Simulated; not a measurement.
# NaCl (001) on SrMoO3(001): work function and capacitance, part 3 of 7

Wanted: Δφ, ε and EOT of NaCl (001) on SrMoO3(001).

Plane-wave DFT, PBE-D3(BJ), built-in PAW (the session's first sound run).

So far, work function, upper face (eV): step 2 (the bare metal) 2.96; step 3 (17 atoms, units 1) 2.99.

### Step 6. Relaxing in the field, 17 atoms, units 1, field 0.1 V/Å

Now the atoms may follow the field. A weak field makes forces of meV/Å to tens of meV/Å, so the force tolerance is set well below the usual one.

input.yaml reads:

```yaml
crystal:
  lattice:
    - [3.98808225, 0.0, 0.0]
    - [0.0, 3.98808225, 0.0]
    - [0.0, 0.0, 31.2489831199]
  atoms:
    - { symbol: Sr, position: [0.0, 0.0, 0.2880093719] }
    - { symbol: O, position: [0.5, 0.5, 0.2880093719] }
    - { symbol: Mo, position: [0.5, 0.5, 0.3513009234] }
    - { symbol: O, position: [0.0, 0.5, 0.3513009234] }
    - { symbol: O, position: [0.5, 0.0, 0.3513009234] }
    - { symbol: Sr, position: [0.0, 0.0, 0.4145924748] }
    - { symbol: O, position: [0.5, 0.5, 0.4145924748] }
    - { symbol: Mo, position: [0.5, 0.5, 0.4769194721] }
    - { symbol: O, position: [0.0, 0.5, 0.4770656344] }
    - { symbol: O, position: [0.5, 0.0, 0.4770656344] }
    - { symbol: Sr, position: [0.0, 0.0, 0.5451743345] }
    - { symbol: O, position: [0.5, 0.5, 0.5402118406] }
    - { symbol: Mo, position: [0.5, 0.5, 0.601789456] }
    - { symbol: O, position: [0.0, 0.5, 0.6036122546] }
    - { symbol: O, position: [0.5, 0.0, 0.6036122546] }
    - { symbol: Na, position: [0.5, 0.5, 0.7287338553] }
    - { symbol: Cl, position: [0.0, 0.0, 0.727534371] }
kpoints:
  mp_grid: { grid: [8, 8, 1] }
hamiltonian:
  xc: pbe
  dispersion: d3bj
scf:
  occupations: { method: fermi_dirac, width: 0.1 }
  convergence: { dr2_threshold: 1.0e-10 }
efield:
  axis: 3
  dipole_correction: true
  ramp_position: 0.97
  ramp_width: 0.06
  amplitude: 0.1
relax:
  f_tol: 0.001
  max_steps: 60
  constraints: [{ sites: [0, 1, 2, 3, 4, 5, 6] }]
output:
  write_potential: true
  write_density: true
  volumetric_format: npy
```

Started as:

```
> dft run input.yaml --threads 4 --pin off --max-ram 8192MiB --backend cpu --events-out ev --progress --plain --runs-dir out
```

Numbers of over 12 decimals in the logs are rounded to 6 here.

The program printed:

```text
[...]
Crystal: 17 atoms, lattice volume = 497.009 Å³
Basis set: ecut = 420 eV, 9729 PW (Γ), exchange–correlation on 54×54×432 points (8 copies of the dense FFT grid, shifted against one another)
Bands: 88, of which v1, the nominal top of the filled ones, is band 71 counted from 1 (70 counted from 0)
Symmetry: 8 space group operations
[...]
k-points: 15 of 64
[...]
SCF iter   1: F=—  HF=-33214.174833 eV  |F-HF|=—  |Δ(HF+E_count)|=         —  Δρ=1.19e-1  dr2=9.82e1  ethr=3.10e-3  p=0.149 e·Å  D=5.43e-2 V/Å  ΔV_dip=-1.70 eV  dr2_dipole=3.71e0  V_vac-E_F(+/−)=5.68/4.51 eV  ⟨swp⟩=12.4  Hψ=7523  notcnv=0
[...]
SCF iter  37: F=-33191.642429 eV  HF=-33191.642429 eV  |F-HF|=6.55e-11  |Δ(HF+E_count)|=  8.73e-11  Δρ=3.45e-8  dr2=3.30e-11  ethr=1.00e-12  p=0.074 e·Å  D=2.70e-2 V/Å  ΔV_dip=-0.84 eV  dr2_dipole=1.06e-11  V_vac-E_F(+/−)=3.76/1.73 eV  ⟨swp⟩=7.1  Hψ=7548  notcnv=0
[...]
SCF 1 converged in 37 iterations: F = -33191.642429 eV  dr2 = 3.30e-11
[...]
relax step   1: F+E_penalty+E_count = -33191.64242870 eV  Δ(F+E_penalty+E_count) = +0.000e0 eV  max|allowed force component| = 4.141e-2 eV/Å  Δτ_max = 0.0000 Å  (37 SCF iters, accepted)
[...]
SCF iter  10: F=-33191.643033 eV  HF=-33191.643033 eV  |F-HF|=3.64e-11  |Δ(HF+E_count)|=  1.02e-10  Δρ=3.31e-8  dr2=1.13e-11  ethr=1.00e-12  p=0.097 e·Å  D=3.52e-2 V/Å  ΔV_dip=-1.10 eV  dr2_dipole=4.49e-12  V_vac-E_F(+/−)=3.50/1.73 eV  ⟨swp⟩=7.9  Hψ=7015  notcnv=0
[...]
SCF 2 converged in 10 iterations: F = -33191.643033 eV  dr2 = 1.13e-11
relax step   2: F+E_penalty+E_count = -33191.64303324 eV  Δ(F+E_penalty+E_count) = -6.045e-4 eV  max|allowed force component| = 1.956e-2 eV/Å  Δτ_max = 0.0388 Å  (10 SCF iters, accepted)
SCF iter   1: F=—  HF=-33191.640990 eV  |F-HF|=—  |Δ(HF+E_count)|=         —  Δρ=1.15e-4  dr2=5.14e-4  ethr=3.12e-6  p=0.097 e·Å  D=3.52e-2 V/Å  ΔV_dip=-1.10 eV  dr2_dipole=3.14e-4  V_vac-E_F(+/−)=3.50/1.73 eV  ⟨swp⟩=4.6  Hψ=2885  notcnv=0  defer=19
[...]
SCF iter   9: F=-33191.643198 eV  HF=-33191.643198 eV  |F-HF|=1.53e-10  |Δ(HF+E_count)|=  1.38e-10  Δρ=6.04e-8  dr2=3.45e-11  ethr=1.00e-12  p=0.090 e·Å  D=3.27e-2 V/Å  ΔV_dip=-1.02 eV  dr2_dipole=1.77e-12  V_vac-E_F(+/−)=3.58/1.73 eV  ⟨swp⟩=7.8  Hψ=7151  notcnv=0
[...]
SCF 3 converged in 9 iterations: F = -33191.643198 eV  dr2 = 3.45e-11
relax step   3: F+E_penalty+E_count = -33191.64319795 eV  Δ(F+E_penalty+E_count) = -1.647e-4 eV  max|allowed force component| = 2.002e-3 eV/Å  Δτ_max = 0.0181 Å  (9 SCF iters, accepted)
[...]
relax step   4: F+E_penalty+E_count = -33191.64319883 eV  Δ(F+E_penalty+E_count) = -8.744e-7 eV  max|allowed force component| = 2.201e-3 eV/Å  Δτ_max = 0.0022 Å  (7 SCF iters, accepted)
SCF iter   1: F=—  HF=-33191.641799 eV  |F-HF|=—  |Δ(HF+E_count)|=         —  Δρ=1.62e-5  dr2=1.37e-6  ethr=5.19e-9  p=0.090 e·Å  D=3.27e-2 V/Å  ΔV_dip=-1.02 eV  dr2_dipole=2.27e-8  V_vac-E_F(+/−)=3.58/1.73 eV  ⟨swp⟩=2.5  Hψ=2806  notcnv=0  defer=19
[...]
SCF iter   7: F=-33191.643199 eV  HF=-33191.643199 eV  |F-HF|=3.64e-11  |Δ(HF+E_count)|=  6.55e-11  Δρ=4.06e-8  dr2=1.52e-11  ethr=1.00e-12  p=0.090 e·Å  D=3.27e-2 V/Å  ΔV_dip=-1.02 eV  dr2_dipole=5.83e-12  V_vac-E_F(+/−)=3.58/1.73 eV  ⟨swp⟩=7.9  Hψ=7570  notcnv=0
[...]
SCF 5 converged in 7 iterations: F = -33191.643199 eV  dr2 = 1.52e-11
relax step   5: F+E_penalty+E_count = -33191.64319902 eV  Δ(F+E_penalty+E_count) = -1.950e-7 eV  max|allowed force component| = 4.847e-4 eV/Å  Δτ_max = 0.0006 Å  (7 SCF iters, accepted)
[...]
SCF converged after 7 iterations
Free energy (F): -33191.643199 eV
[...]
Internal energy: -33191.471102 eV  (E = F + TS)
E sigma→0 (E₀):  -33191.557150 eV
Entropy (-TS):   -0.172097 eV (-10.123 meV/atom)
Fermi energy:    4.249678 eV
Dipole field:    D = 0.032674 V/Å  (p = 0.089743 e·Å, saw-weighted, corrected)
Work function:   not extracted (applied field tilts the vacuum); planar V_es + V_field profile in the machine report
[...]
--- Forces (eV/Å), atoms counted from 1 ---
  atom   1  Sr     0.00000000     0.00000000     0.85888047
  atom   2  O      0.00000000     0.00000000    -0.93673606
  atom   3  Mo    -0.00000000     0.00000000    -0.25391755
  atom   4  O     -0.00000000     0.00000000    -0.01854134
  atom   5  O      0.00000000     0.00000000    -0.01854134
  atom   6  Sr    -0.00000000     0.00000000     0.14629751
  atom   7  O      0.00000000     0.00000000     0.22270418
  atom   8  Mo     0.00000000     0.00000000     0.00011713
  atom   9  O      0.00000000     0.00000000    -0.00000087
  atom  10  O      0.00000000     0.00000000    -0.00000087
  atom  11  Sr     0.00000000     0.00000000     0.00016310
  atom  12  O     -0.00000000     0.00000000     0.00013950
  atom  13  Mo    -0.00000000     0.00000000    -0.00048473
  atom  14  O      0.00000000     0.00000000    -0.00000879
  atom  15  O      0.00000000     0.00000000    -0.00000879
  atom  16  Na     0.00000000     0.00000000     0.00002414
  atom  17  Cl     0.00000000     0.00000000    -0.00004702
  max |Σ_I F_I| component: 3.87e-5 eV/Å
--- Band table (eV; the first three rows and the last of 15) ---
  k-point 0: bands = [... 67 lower, 0.7852, 2.3626, 2.4742, 2.7411, 2.7411, 2.7849, 3.7926, 3.7926, ... 13 higher]
  k-point 1: bands = [... 67 lower, 0.7928, 2.7341, 2.8443, 2.9246, 3.0726, 3.2547, 3.8060, 3.8838, ... 13 higher]
  k-point 2: bands = [... 67 lower, 0.8118, 2.7879, 3.7531, 3.7583, 3.8538, 3.8994, 4.1574, 4.3018, ... 13 higher]
  k-point 14: bands = [... 67 lower, 1.4876, 5.0841, 5.0841, 5.4589, 5.4589, 5.4613, 5.7533, 5.8542, ... 13 higher]
--- Relaxed structure (5 steps of the walk, 5 accepted, 0 SCFs on fresh bases) ---
  F+E_penalty+E_count = -33191.64319902 eV   max|allowed force component| = 4.847e-4 eV/Å
  atoms:
    - { symbol: Sr, position: [0.0, 0.0, 0.288009] }
    - { symbol: O, position: [0.5, 0.5, 0.288009] }
    - { symbol: Mo, position: [0.5, 0.5, 0.351301] }
    - { symbol: O, position: [0.0, 0.5, 0.351301] }
    - { symbol: O, position: [0.5, 0.0, 0.351301] }
    - { symbol: Sr, position: [0.0, 0.0, 0.414592] }
    - { symbol: O, position: [0.5, 0.5, 0.414592] }
    - { symbol: Mo, position: [0.5, 0.5, 0.476924] }
    - { symbol: O, position: [0, 0.5, 0.477065] }
    - { symbol: O, position: [0.5, 0.0, 0.477065] }
    - { symbol: Sr, position: [0, 0.0, 0.545168] }
    - { symbol: O, position: [0.5, 0.5, 0.540217] }
    - { symbol: Mo, position: [0.5, 0.5, 0.601780] }
    - { symbol: O, position: [0, 0.5, 0.603547] }
    - { symbol: O, position: [0.5, 0.0, 0.603547] }
    - { symbol: Na, position: [0.5, 0.5, 0.729314] }
    - { symbol: Cl, position: [0, 0.0, 0.726937] }
```

Elapsed: 4.3 min, on 4 threads of Intel Xeon at 2.50GHz (Skylake/Cascade Lake), shared host; peak memory 1.5 GiB; 15 min of CPU time.

The steps of the relaxation:

```
step  energy less that of the first step (eV)  largest force component (eV/Å)
   1                                   0.0000                          0.0414
   2                                  -0.0006                          0.0196
   3                                  -0.0008                          0.0020
   4                                  -0.0008                          0.0022
   5                                  -0.0008                          0.0005
```

Forces are held to the 8 operations that the run works with; a distortion that breaks them can't arise in this run.

The atoms that moved most (Å):

```
atom     dx     dy      dz  length
Cl17  0.000  0.000  -0.019   0.019
Na16  0.000  0.000   0.018   0.018
```

Final coordinates:

```xyz
17
Lattice="3.9881 0.0000 0.0000 0.0000 3.9881 0.0000 0.0000 0.0000 31.2490" Properties=species:S:1:pos:R:3
Sr    0.0000    0.0000    9.0000
O     1.9940    1.9940    9.0000
Mo    1.9940    1.9940   10.9778
O     0.0000    1.9940   10.9778
O     1.9940    0.0000   10.9778
Sr    0.0000    0.0000   12.9556
O     1.9940    1.9940   12.9556
Mo    1.9940    1.9940   14.9034
O     0.0000    1.9940   14.9078
O     1.9940    0.0000   14.9078
Sr    0.0000    0.0000   17.0359
O     1.9940    1.9940   16.8812
Mo    1.9940    1.9940   18.8050
O     0.0000    1.9940   18.8602
O     1.9940    0.0000   18.8602
Na    1.9940    1.9940   22.7903
Cl    0.0000    0.0000   22.7160
```

Numbers from this step:

| Property | Result |
| --- | --- |
| energy at zero smearing | -33191.5572 eV |
| dipole along the normal | 0.08974 e·Å |

The relaxation took 5 steps and lowered the energy by 7.7e-4 eV; the largest force on the free atoms ends at 4.9e-4 eV/Å.

The dipole is 0.0897 e·Å.

### Step 7. Relaxing in the field, 17 atoms, units 1, field -0.1 V/Å

The opposite sign, again from the field-free geometry; the difference of the two cancels what relaxes without a field.

Changes to input.yaml since step 6:

```diff
@@ -36,3 +36,3 @@
   ramp_width: 0.06
-  amplitude: 0.1
+  amplitude: -0.1
 relax:
```

The program printed:

```text
[...]
Crystal: 17 atoms, lattice volume = 497.009 Å³
Basis set: ecut = 420 eV, 9729 PW (Γ), exchange–correlation on 54×54×432 points (8 copies of the dense FFT grid, shifted against one another)
Bands: 88, of which v1, the nominal top of the filled ones, is band 71 counted from 1 (70 counted from 0)
Symmetry: 8 space group operations
[...]
k-points: 15 of 64
[...]
SCF iter   1: F=—  HF=-33214.206615 eV  |F-HF|=—  |Δ(HF+E_count)|=         —  Δρ=1.19e-1  dr2=9.85e1  ethr=3.10e-3  p=-0.149 e·Å  D=-5.43e-2 V/Å  ΔV_dip=1.70 eV  dr2_dipole=4.15e0  V_vac-E_F(+/−)=4.52/5.71 eV  ⟨swp⟩=12.1  Hψ=7457  notcnv=0
[...]
SCF iter  23: F=-33191.658128 eV  HF=-33191.658128 eV  |F-HF|=1.24e-10  |Δ(HF+E_count)|=  3.64e-10  Δρ=3.69e-8  dr2=1.78e-11  ethr=1.00e-12  p=-0.230 e·Å  D=-8.38e-2 V/Å  ΔV_dip=2.62 eV  dr2_dipole=3.65e-12  V_vac-E_F(+/−)=2.16/2.43 eV  ⟨swp⟩=8.5  Hψ=7106  notcnv=0
SCF 1 converged in 23 iterations: F = -33191.658128 eV  dr2 = 1.78e-11
[...]
relax step   1: F+E_penalty+E_count = -33191.65812778 eV  Δ(F+E_penalty+E_count) = +0.000e0 eV  max|allowed force component| = 4.222e-2 eV/Å  Δτ_max = 0.0000 Å  (23 SCF iters, accepted)
[...]
SCF iter   9: F=-33191.658776 eV  HF=-33191.658776 eV  |F-HF|=1.75e-10  |Δ(HF+E_count)|=  7.28e-11  Δρ=8.75e-8  dr2=5.84e-11  ethr=1.00e-12  p=-0.253 e·Å  D=-9.21e-2 V/Å  ΔV_dip=2.88 eV  dr2_dipole=1.65e-12  V_vac-E_F(+/−)=2.42/2.43 eV  ⟨swp⟩=8.1  Hψ=7426  notcnv=0
SCF 2 converged in 9 iterations: F = -33191.658776 eV  dr2 = 5.84e-11
relax step   2: F+E_penalty+E_count = -33191.65877560 eV  Δ(F+E_penalty+E_count) = -6.478e-4 eV  max|allowed force component| = 1.940e-2 eV/Å  Δτ_max = 0.0369 Å  (9 SCF iters, accepted)
SCF iter   1: F=—  HF=-33191.656790 eV  |F-HF|=—  |Δ(HF+E_count)|=         —  Δρ=1.20e-4  dr2=5.53e-4  ethr=3.93e-6  p=-0.253 e·Å  D=-9.21e-2 V/Å  ΔV_dip=2.88 eV  dr2_dipole=3.34e-4  V_vac-E_F(+/−)=2.42/2.43 eV  ⟨swp⟩=3.7  Hψ=2811  notcnv=0  defer=28
[...]
SCF iter   9: F=-33191.658946 eV  HF=-33191.658946 eV  |F-HF|=1.38e-10  |Δ(HF+E_count)|=  1.46e-11  Δρ=8.50e-8  dr2=5.16e-11  ethr=1.00e-12  p=-0.246 e·Å  D=-8.97e-2 V/Å  ΔV_dip=2.80 eV  dr2_dipole=7.17e-13  V_vac-E_F(+/−)=2.35/2.43 eV  ⟨swp⟩=7.4  Hψ=7056  notcnv=0
SCF 3 converged in 9 iterations: F = -33191.658946 eV  dr2 = 5.16e-11
relax step   3: F+E_penalty+E_count = -33191.65894578 eV  Δ(F+E_penalty+E_count) = -1.702e-4 eV  max|allowed force component| = 1.880e-3 eV/Å  Δτ_max = 0.0202 Å  (9 SCF iters, accepted)
[...]
relax step   4: F+E_penalty+E_count = -33191.65894668 eV  Δ(F+E_penalty+E_count) = -9.002e-7 eV  max|allowed force component| = 1.948e-3 eV/Å  Δτ_max = 0.0021 Å  (7 SCF iters, accepted)
SCF iter   1: F=—  HF=-33191.656757 eV  |F-HF|=—  |Δ(HF+E_count)|=         —  Δρ=1.83e-5  dr2=1.58e-6  ethr=1.01e-8  p=-0.246 e·Å  D=-8.97e-2 V/Å  ΔV_dip=2.80 eV  dr2_dipole=1.61e-10  V_vac-E_F(+/−)=2.35/2.43 eV  ⟨swp⟩=2.8  Hψ=2803  notcnv=0  defer=27
[...]
SCF iter   7: F=-33191.658947 eV  HF=-33191.658947 eV  |F-HF|=5.82e-11  |Δ(HF+E_count)|=  1.24e-10  Δρ=4.55e-8  dr2=7.52e-12  ethr=1.00e-12  p=-0.246 e·Å  D=-8.97e-2 V/Å  ΔV_dip=2.80 eV  dr2_dipole=1.32e-12  V_vac-E_F(+/−)=2.35/2.43 eV  ⟨swp⟩=7.7  Hψ=7238  notcnv=0
SCF 5 converged in 7 iterations: F = -33191.658947 eV  dr2 = 7.52e-12
relax step   5: F+E_penalty+E_count = -33191.65894689 eV  Δ(F+E_penalty+E_count) = -2.103e-7 eV  max|allowed force component| = 2.581e-4 eV/Å  Δτ_max = 0.0009 Å  (7 SCF iters, accepted)
[...]
SCF converged after 7 iterations
Free energy (F): -33191.658947 eV
[...]
Internal energy: -33191.488132 eV  (E = F + TS)
E sigma→0 (E₀):  -33191.573540 eV
Entropy (-TS):   -0.170815 eV (-10.048 meV/atom)
Fermi energy:    4.389711 eV
Dipole field:    D = -0.089681 V/Å  (p = -0.246321 e·Å, saw-weighted, corrected)
Work function:   not extracted (applied field tilts the vacuum); planar V_es + V_field profile in the machine report
[...]
--- Forces (eV/Å), atoms counted from 1 ---
  atom   1  Sr    -0.00000000     0.00000000     0.91165970
  atom   2  O     -0.00000000     0.00000000    -1.01586803
  atom   3  Mo     0.00000000     0.00000000    -0.19909784
  atom   4  O     -0.00000000     0.00000000    -0.03242210
  atom   5  O     -0.00000000     0.00000000    -0.03242210
  atom   6  Sr    -0.00000000     0.00000000     0.14623066
  atom   7  O     -0.00000000     0.00000000     0.22191547
  atom   8  Mo    -0.00000000     0.00000000    -0.00025814
  atom   9  O      0.00000000     0.00000000     0.00005938
  atom  10  O     -0.00000000     0.00000000     0.00005938
  atom  11  Sr     0.00000000     0.00000000    -0.00010332
  atom  12  O     -0.00000000     0.00000000     0.00002000
  atom  13  Mo    -0.00000000     0.00000000     0.00017644
  atom  14  O      0.00000000     0.00000000     0.00000686
  atom  15  O      0.00000000     0.00000000     0.00000686
  atom  16  Na     0.00000000     0.00000000    -0.00002306
  atom  17  Cl    -0.00000000     0.00000000     0.00002580
  max |Σ_I F_I| component: 3.41e-5 eV/Å
--- Band table (eV; the first three rows and the last of 15) ---
  k-point 0: bands = [... 67 lower, 0.8458, 2.4999, 2.6109, 2.8761, 2.8761, 2.9243, 3.9262, 3.9262, ... 13 higher]
  k-point 1: bands = [... 67 lower, 0.7601, 2.8697, 2.9810, 3.0609, 3.2057, 3.3929, 3.9398, 4.0175, ... 13 higher]
  k-point 2: bands = [... 67 lower, 0.8264, 2.9236, 3.8906, 3.8933, 3.9854, 4.0343, 4.2948, 4.4349, ... 13 higher]
  k-point 14: bands = [... 67 lower, 1.6171, 5.2189, 5.2189, 5.5379, 5.5936, 5.5936, 5.8896, 5.9882, ... 13 higher]
--- Relaxed structure (5 steps of the walk, 5 accepted, 0 SCFs on fresh bases) ---
  F+E_penalty+E_count = -33191.65894689 eV   max|allowed force component| = 2.581e-4 eV/Å
  atoms:
    - { symbol: Sr, position: [0.0, 0.0, 0.288009] }
    - { symbol: O, position: [0.5, 0.5, 0.288009] }
    - { symbol: Mo, position: [0.5, 0.5, 0.351301] }
    - { symbol: O, position: [0.0, 0.5, 0.351301] }
    - { symbol: O, position: [0.5, 0.0, 0.351301] }
    - { symbol: Sr, position: [0.0, 0.0, 0.414592] }
    - { symbol: O, position: [0.5, 0.5, 0.414592] }
    - { symbol: Mo, position: [0.5, 0.5, 0.476915] }
    - { symbol: O, position: [0, 0.5, 0.477078] }
    - { symbol: O, position: [0.5, 0.0, 0.477078] }
    - { symbol: Sr, position: [0, 0.0, 0.545150] }
    - { symbol: O, position: [0.5, 0.5, 0.540210] }
    - { symbol: Mo, position: [0.5, 0.5, 0.601800] }
    - { symbol: O, position: [0, 0.5, 0.603680] }
    - { symbol: O, position: [0.5, 0.0, 0.603680] }
    - { symbol: Na, position: [0.5, 0.5, 0.728289] }
    - { symbol: Cl, position: [0, 0.0, 0.728314] }
```

Run time: 3.9 min. Hardware: 4 threads; peak memory 1.5 GiB.

Relaxation path:

```
step  energy less that of the first step (eV)  largest force component (eV/Å)
   1                                   0.0000                          0.0422
   2                                  -0.0006                          0.0194
   3                                  -0.0008                          0.0019
   4                                  -0.0008                          0.0019
   5                                  -0.0008                          0.0003
```

Forces are held to the 8 operations that the run works with; a distortion that breaks them can't arise in this run.

The atoms that moved most (Å):

```
atom     dx     dy      dz  length
Cl17  0.000  0.000   0.024   0.024
Na16  0.000  0.000  -0.014   0.014
```

This step gave:

```
energy at zero smearing : -33191.5735 eV
dipole along the normal : -0.2463 e·Å
```

The relaxation took 5 steps and lowered the energy by 8.2e-4 eV; the largest force on the free atoms ends at 2.6e-4 eV/Å.

The dipole is -0.246 e·Å.

[end of part 3 of 7]

[Logs are printed without paths, hosts, clocks, repeated set-up lines and the standing remarks that a program may print on its own settings, such as how far it seeks lower states.]

[Hosts, paths, dates, database ids (printed as entryN), source tags and the programs' standing remarks are cut or masked in the printed files.]

[Maps of the electrostatic potential energy from the program leave out the sawtooth potential of an applied field or a dipole correction, so their vacuum need not be flat; planar profiles and work functions include it.]
